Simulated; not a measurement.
# Relaxing H5PbC2SIN6 (P2_1/c) (128 atoms)

Aim: bring H5PbC2SIN6 (P2_1/c) (128 atoms) to a nearby minimum of the energy and see what moves.

Method: Kohn-Sham DFT, PBE+D4, PAW (set soft_2, large core), plane waves.

### Step 1. The starting structure

The cell holds 128 atoms: 40 H, 8 Pb, 16 C, 8 S, 8 I and 48 N. Cell: a = 10.176 Å, b = 11.655 Å, c = 15.526 Å, α = 90.0°, β = 106.4°, γ = 90.0°. It derives from H5PbC2SIN6 (P2_1/c), repeated 1×1×2. H5PbC2SIN6, space group P2_1/c, structure from the Crystallography Open Database, 1 x 1 x 2 conventional cells; every coordinate displaced by a Gaussian of 0.03 Å.

What the set-up can't give: Only the Γ point is sampled, in a cell whose shortest periodic width is 10 Å. The levels lack spin–orbit coupling, which is large for the heavy elements here.

### Step 2. Single point at the start

A single point comes first, to see the forces before anything moves.

input.yaml

```yaml
crystal:
  lattice:
    - [10.1757, 0.0, 0.0]
    - [0.0, 11.6551, 0.0]
    - [-4.39475, 0.0, 14.89082]
  atoms:
    - { symbol: H, position: [0.07236, 0.39522, 0.08144] }
    - { symbol: H, position: [0.92851, 0.89811, 0.17138] }
    - { symbol: H, position: [0.9387, 0.60282, 0.42384] }
    - { symbol: H, position: [0.07164, 0.10202, 0.33215] }
    - { symbol: H, position: [0.21905, 0.59023, 0.09704] }
    - { symbol: H, position: [0.78353, 0.08968, 0.1547] }
    - { symbol: H, position: [0.77828, 0.40818, 0.41057] }
    - { symbol: H, position: [0.21572, 0.90648, 0.34252] }
    - { symbol: H, position: [0.07852, 0.59144, 0.10465] }
    - { symbol: H, position: [0.91846, 0.09617, 0.14467] }
    - { symbol: H, position: [0.91855, 0.40736, 0.39332] }
    - { symbol: H, position: [0.07555, 0.91068, 0.35595] }
    - { symbol: H, position: [0.12499, 0.21478, 0.10731] }
    - { symbol: H, position: [0.87321, 0.71759, 0.14508] }
    - { symbol: H, position: [0.87599, 0.78464, 0.39475] }
    - { symbol: H, position: [0.12721, 0.28518, 0.35298] }
    - { symbol: H, position: [0.2119, 0.12631, 0.08673] }
    - { symbol: H, position: [0.78231, 0.62079, 0.16243] }
    - { symbol: H, position: [0.78679, 0.87869, 0.40994] }
    - { symbol: H, position: [0.21001, 0.37376, 0.33716] }
    - { symbol: Pb, position: [0.64667, 0.15597, 0.21526] }
    - { symbol: Pb, position: [0.34618, 0.65746, 0.03554] }
    - { symbol: Pb, position: [0.35236, 0.84313, 0.28447] }
    - { symbol: Pb, position: [0.6431, 0.34002, 0.46041] }
    - { symbol: C, position: [0.39478, 0.26484, 0.04232] }
    - { symbol: C, position: [0.60166, 0.76213, 0.21255] }
    - { symbol: C, position: [0.59826, 0.73867, 0.45792] }
    - { symbol: C, position: [0.39544, 0.23651, 0.29011] }
    - { symbol: C, position: [0.25188, 0.39307, 0.06262] }
    - { symbol: C, position: [0.75405, 0.88953, 0.18755] }
    - { symbol: C, position: [0.75143, 0.60558, 0.44085] }
    - { symbol: C, position: [0.25709, 0.1042, 0.31315] }
    [... 90 atom lines left out ...]
    - { symbol: "N", position: [0.85381, 0.4417, 0.90552] }
    - { symbol: "N", position: [0.14322, 0.94449, 0.84435] }
    - { symbol: "N", position: [0.1981, 0.19868, 0.5887] }
    - { symbol: "N", position: [0.80871, 0.69891, 0.65989] }
    - { symbol: "N", position: [0.80504, 0.80274, 0.90995] }
    - { symbol: "N", position: [0.19694, 0.3055, 0.8362] }
kpoints:
  mp_grid: { grid: [1, 1, 1] }
hamiltonian:
  xc: pbe
  dispersion: d4
  pseudopotentials: { kind: paw, core: large }
scf:
  occupations: { method: fixed }
output:
  forces: true
  stress: true
  populations: true
  dos:
    method: { smearing: { sigma: 0.1 } }
    de: 0.1
    projected: { site_lists: { C: [C], H: [H], I: [I], "N": ["N"], Pb: [Pb] } }
  eigenvalues: true
```

Command:

```sh
$ dft run input.yaml --threads 4 --pin off --max-ram 8192MiB --backend cpu --events-out ev --progress --plain --runs-dir out
```

Numbers of over 12 decimals in the logs are rounded to 6 here.

Output:

```text
Engine: dft, x86_64-unknown-linux-gnu
Pseudopotentials: kind: paw
Pseudopotential: H, paw, valence charge 1, recommended cutoff 420 eV (normal), H.paw
Pseudopotential: Pb, paw, valence charge 14, recommended cutoff 420 eV (normal), Pb.paw
Pseudopotential: C, paw, valence charge 4, recommended cutoff 420 eV (normal), C.paw
Pseudopotential: S, paw, valence charge 6, recommended cutoff 420 eV (normal), S.paw
Pseudopotential: I, paw, valence charge 7, recommended cutoff 420 eV (normal), I.paw#standard-large-core
Pseudopotential: N, paw, valence charge 5, recommended cutoff 420 eV (normal), N.paw
[... 5 lines on functional and potentials left out ...]
Crystal: 128 atoms, lattice volume = 1766.033 Å³
Basis set: ecut = 420 eV, 34495 PW (Γ), exchange–correlation on 144×160×216 points (8 copies of the dense FFT grid, shifted against one another)
Bands: 408, of which v1, the nominal top of the filled ones, is band 280 counted from 1 (279 counted from 0)
Symmetry: 1 space group operations
Space group: P1 (ITA 1), of the structure as read, at distance tolerance 1.2e-4 Å
k-points: 1
[... 13 lines on functional and potentials left out ...]
Initial density: superposition of atomic densities (chi_scale 0.1, normalization cell, long waves kept (reshape's long-wave potential 0.22 eV rms))
Initial wavefunctions: pseudopotential atomic-orbital guess
Functional: x = pbe(κ = 0.804, μ = 0.219515), c = pbe(β = 0.066725)
SCF iter   1: F=—  HF=-166906.638378 eV  |F-HF|=—  |Δ(HF+E_count)|=         —  Δρ=1.10e-1  dr2=1.63e2  ethr=3.10e-3  ⟨swp⟩=5.0  Hψ=1493  notcnv=0  defer=124
preconditioner: auto → Resta (q_TF=auto, 2.253 Å⁻¹)  ε∞=2.7  [insulator: Δε(μ)=2.621 eV  Ē_g=15.486 eV  n_scr=344 (ndim 8)  ℏωp=20.0 eV  f_vac=0.033  ε∞_Penn≈2.7]
SCF iter   2: F=—  HF=-166859.068056 eV  |F-HF|=—  |Δ(HF+E_count)|=    4.76e1  Δρ=4.60e-2  dr2=2.29e1  ethr=3.10e-3  ⟨swp⟩=3.0  Hψ=897  notcnv=0  defer=120
SCF iter   3: F=—  HF=-166853.220023 eV  |F-HF|=—  |Δ(HF+E_count)|=    5.85e0  Δρ=1.53e-2  dr2=3.89e0  ethr=3.10e-3  ⟨swp⟩=2.0  Hψ=574  notcnv=0  defer=120
SCF iter   4: F=—  HF=-166852.746997 eV  |F-HF|=—  |Δ(HF+E_count)|=   4.73e-1  Δρ=6.27e-3  dr2=7.91e-1  ethr=6.94e-4  ⟨swp⟩=2.0  Hψ=610  notcnv=0  defer=124
SCF iter   5: F=—  HF=-166852.709882 eV  |F-HF|=—  |Δ(HF+E_count)|=   3.71e-2  Δρ=2.28e-3  dr2=1.06e-1  ethr=1.41e-4  ⟨swp⟩=3.0  Hψ=556  notcnv=0  defer=126
SCF iter   6: F=—  HF=-166852.742478 eV  |F-HF|=—  |Δ(HF+E_count)|=   3.26e-2  Δρ=9.11e-4  dr2=1.66e-2  ethr=1.89e-5  ⟨swp⟩=2.0  Hψ=561  notcnv=0  defer=126
SCF iter   7: F=—  HF=-166852.750057 eV  |F-HF|=—  |Δ(HF+E_count)|=   7.58e-3  Δρ=3.52e-4  dr2=2.35e-3  ethr=2.96e-6  ⟨swp⟩=2.0  Hψ=570  notcnv=0  defer=126
SCF iter   8: F=—  HF=-166852.751634 eV  |F-HF|=—  |Δ(HF+E_count)|=   1.58e-3  Δρ=1.23e-4  dr2=3.31e-4  ethr=4.20e-7  ⟨swp⟩=2.0  Hψ=561  notcnv=0  defer=126
SCF iter   9: F=—  HF=-166852.751855 eV  |F-HF|=—  |Δ(HF+E_count)|=   2.21e-4  Δρ=5.64e-5  dr2=6.88e-5  ethr=5.91e-8  ⟨swp⟩=2.0  Hψ=552  notcnv=0  defer=123
SCF iter  10: F=—  HF=-166852.751185 eV  |F-HF|=—  |Δ(HF+E_count)|=   6.70e-4  Δρ=1.88e-5  dr2=6.87e-6  ethr=1.23e-8  ⟨swp⟩=2.0  Hψ=566  notcnv=0  defer=120
SCF iter  11: F=—  HF=-166852.751197 eV  |F-HF|=—  |Δ(HF+E_count)|=   1.14e-5  Δρ=1.09e-5  dr2=2.61e-6  ethr=1.23e-9  ⟨swp⟩=2.0  Hψ=561  notcnv=0  defer=120
SCF iter  12: F=—  HF=-166852.751198 eV  |F-HF|=—  |Δ(HF+E_count)|=   1.52e-6  Δρ=4.59e-6  dr2=4.61e-7  ethr=4.67e-10  ⟨swp⟩=2.0  Hψ=563  notcnv=0  defer=120
SCF iter  13: F=-166852.751198 eV  HF=-166852.751198 eV  |F-HF|=1.13e-8  |Δ(HF+E_count)|=   2.02e-7  Δρ=1.67e-6  dr2=5.90e-8  ethr=1.79e-11  ⟨swp⟩=21.0  Hψ=3576  notcnv=0
SCF 1 converged in 13 iterations: F = -166852.751198 eV  dr2 = 5.90e-8
  greatest PAW one-centre occupation: 0.982 electrons in one spin orbital (limit 2), on the Pb atom at site 22 (counted from 0), in its partial waves of l = 2
SCF converged after 13 iterations
Free energy (F): -166852.751198 eV
Harris-Foulkes:  -166852.751198 eV  (|F-HF|=1.13e-8)
Internal energy: -166852.751198 eV  (E = F + TS)
E sigma→0 (E₀):  -166852.751198 eV
Fermi energy:    4.085848 eV
--- Per-component energies (eV) ---
  E_band       = -3426.265177
  E_kinetic    = 12443.653498
  E_local      = -43525.695749  (includes V_loc(G=0)·N_el)
  E_nonlocal   = 6474.871879
  E_hartree    = 16320.133252
  E_xc         = -9991.802046
  E_vxc        = -7685.005573  (∫ρ·V_xc dr)
  E_paw        = -131886.432507  (= ΣΔE_a)
  E_vpaw       = -3774.286044  (= ΣTr[D̂ρ^β])
  E_aug_tail   = -0.065862  (compensation charges beyond the density's cutoff)
  E_ewald      = -16671.345246
  E_disp       = -16.068417  (pairwise vdW)
  E_smearing   = -0.000000  (= −TS)
  E_closure    = -0.000000  (closes the sum)
  Σ components = -166852.751198   (vs F -166852.751198, Δ=0.00e0)
--- Forces (eV/Å), atoms counted from 1 ---
  atom   1  H     -7.45223879    -4.54409526     0.79843740
  atom   2  H      9.59387507    -5.26300194     0.32844986
  atom   3  H      7.70627163     3.99510267     0.57961750
  atom   4  H    -12.43122284     7.68888282     0.86664831
  atom   5  H      5.55816429     2.95206248     1.32741027
  atom   6  H    -11.84613010     5.64766771    -1.47114535
  atom   7  H     -7.72038413    -3.94037263     0.16476669
  atom   8  H     12.24289492    -7.52043563    -0.69587862
  atom   9  H    -10.15099990     5.38426219     1.91088891
  atom  10  H     14.10657115     7.90840703    -3.71248620
  atom  11  H      6.66446347    -3.82759865    -1.69988377
  atom  12  H     -5.81143265    -3.00584677     0.98058868
  atom  13  H    -10.15079829     3.82716058     3.97193034
  atom  14  H      9.99519521     3.68292835    -3.55964761
[...]
atom 127  N    -12.20307330    -4.80874899     4.56369949
  atom 128  N      4.83282842    -6.80563164    -2.50026488
  max |Σ_I F_I| component: 3.94e-5 eV/Å
--- Stress (GPa, compression-positive) ---
       23.751783       0.077472      -4.141096
        0.077471      13.263203      -0.032164
       -4.141096      -0.032164       1.475128
  P = ⅓ Tr σ = 12.8300 GPa (128.300 kbar)
--- Band table (eV) ---
  k-point 0: bands = ["-19.9001", "-19.6887", "-19.5273", "-19.4823", [... 392 levels ...], "12.0986", "12.1589", "12.1898", "12.2189", "12.2820", "12.3140", "12.3529", "12.3791", "12.4003", "12.4387", "12.4720", "12.5281"]
--- Löwdin populations: 128 sites ---
  site symbol       q [e]
     0      H      0.6437
     1      H      0.6391
     2      H      0.6536
[...]
127      N      5.5075
  spilling = 0.009961 (of n_electrons = 560.000000)
```

Run time: 22 s. Hardware: 4 threads of Intel Xeon 6975P-C (Granite Rapids), shared host; peak memory 2.5 GiB; 79 s of CPU time.

In the SCF lines HF is the Harris–Foulkes energy and dr2 the Hartree energy of the density residual, in eV; the loop may stop once dr2 is under the threshold and the program's other checks hold. Hψ counts applications of the Hamiltonian.

The program notes that potentials were chosen by core size.

Numbers from this run:

```
free energy                                      : -166852.7512 eV
free energy per atom                             : -1303.5371 eV/atom
SCF cycles                                       : 13
pressure                                         : 12.83 GPa
r.m.s. force component                           : 5.189 eV/Å
longest force                                    : 21.34 eV/Å
Fermi energy                                     : 4.086 eV
gap (highest filled to lowest empty level) : 2.372 eV
spilling of the projection                       : 0.009961
```

The r.m.s. force component of 5.2 eV/Å and the pressure of 13 GPa set the starting point.

Neighbours are counted within 1.60 Å (N-N), 1.27 Å (N-H), 1.79 Å (N-C), 2.89 Å (N-Pb), 2.12 Å (C-S), 3.79 Å (I-Pb), 3.18 Å (Pb-S).

Length of the force by element and coordination:

```csv
element,coordination,atoms,mean length of the force (eV/Å),spread,least,most
C,all,16,3.29,1.41,1.51,6.59
H,all,40,11.2,3.94,4.98,20.5
I,all,8,0.245,0.0475,0.175,0.342
N,all,48,7.51,5.93,0.368,21.3
N,3,40,6.53,5.86,0.368,21.3
N,4,8,12.4,3.24,8.34,16.9
Pb,all,8,3.10,0.373,2.30,3.50
S,all,8,0.850,0.861,0.269,3.05
```

(Continued in part 2 of 3.)

[Logs are printed without paths, hosts, clocks, repeated set-up lines and the standing remarks that a program may print on its own settings, such as how far it seeks lower states.]

[Hosts, paths, dates, database ids (printed as entryN), source tags and the programs' standing remarks are cut or masked in the printed files.]
